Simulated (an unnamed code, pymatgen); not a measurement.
# Indexing a powder pattern

A single-phase powder gives the lines below with Cu Kα (mean) X-rays, λ = 1.54184 Å. Its formula is Bi2ScS4F. Its calculated density is 5.42 g/cm³.

The pattern is calculated, not measured: kinematic powder X-ray diffraction, neutral independent atoms without anomalous dispersion, Lorentz-polarisation factor of an unpolarised beam without monochromator (pymatgen; isotropic B of 1.01 Å² (Bi), 1.5 Å² (Sc), 1.51 Å² (S) and 1.94 Å² (F)). Listed are lines of intensity 0.1 or more between 5° and 60°, the first 20.

```
2θ (°)      I
 9.527    9.0
19.121   34.3
19.792  100.0
22.007   50.1
27.655   87.0
28.132   42.8
28.852   13.6
29.765   28.5
34.240    9.1
35.235   54.5
38.802    0.2
40.207   48.4
40.736   76.1
41.416    1.8
43.925    2.6
44.883   14.3
45.199   23.8
46.302   13.2
48.610    0.7
49.066    2.8
```

**Task.** Index the lines, give the cell and say what the absences tell of the space group.

The lines index on tetragonal axes, where 1/d² = (h² + k²)/a² + l²/c². Least squares over the listed lines gives 1/a² = 0.049696 and 1/c² = 0.011604 Å⁻².

```
2θ (°)  1/d² obs  hkl  1/d² calc
 9.527   0.01160  001    0.01160
19.121   0.04642  002    0.04641
19.792   0.04970  100    0.04970
22.007   0.06130  101    0.06130
27.655   0.09611  102    0.09611
28.132   0.09939  110    0.09939
28.852   0.10443  003    0.10443
29.765   0.11099  111    0.11100
34.240   0.14581  112    0.14581
35.235   0.15413  103    0.15413
38.802   0.18566  004    0.18566
40.207   0.19878  200    0.19878
40.736   0.20383  113    0.20383
41.416   0.21039  201    0.21039
43.925   0.23536  104    0.23536
44.883   0.24520  202    0.24520
45.199   0.24848  210    0.24848
46.302   0.26008  211    0.26008
48.610   0.28505  114    0.28505
49.066   0.29009  005    0.29009
```

Cell: a = 4.4858 Å, c = 9.2833 Å; volume 186.8 Å³.

In the true structure no condition holds for general hkl: the lattice is primitive. The space group sets no further condition on zones or rows. Absences alone leave P4, P-4, P4/m, P422, P4mm, P-42m, P-4m2 and P4/mmm; intensities must choose among them.

Z = ρV/(1.6605 M) = 5.42 × 186.8/(1.6605 × 610.18) = 1.00, so Z = 1.

The structure behind the pattern is Bi2ScS4F in P4/mmm (no. 123):

```
site  atom    x    y       z    occupancy
  2h    Bi  1/2  1/2  0.3176            1
  1a    Sc    0    0       0            1
  4i   S/F    0  1/2  0.1652  0.975/0.025
  1b   F/S    0    0     1/2      0.9/0.1
```

A made-up structure: cell and coordinates come from a PBEsol relaxation of a made-up starting structure. For this simulation it was changed by hand, without relaxation: 0.1 of the F on site 4 is exchanged with S of site 3.

Run times and hardware (ScBi2S4F), all on 4 threads of Arm Neoverse V2, shared host:

| program | run | level | atoms | k-mesh | cutoff | wall time |
| --- | --- | --- | --- | --- | --- | --- |
| pymatgen | X-ray powder pattern | – | – | – | – | 1.1 s |
| unnamed code | cell relaxation | PBEsol | 8 | 7×7×3 | 420 eV | 24 s |

[Logs are printed without paths, hosts, clocks, repeated set-up lines and the standing remarks that a program may print on its own settings, such as how far it seeks lower states.]

[A formula made up here can match a known compound.]
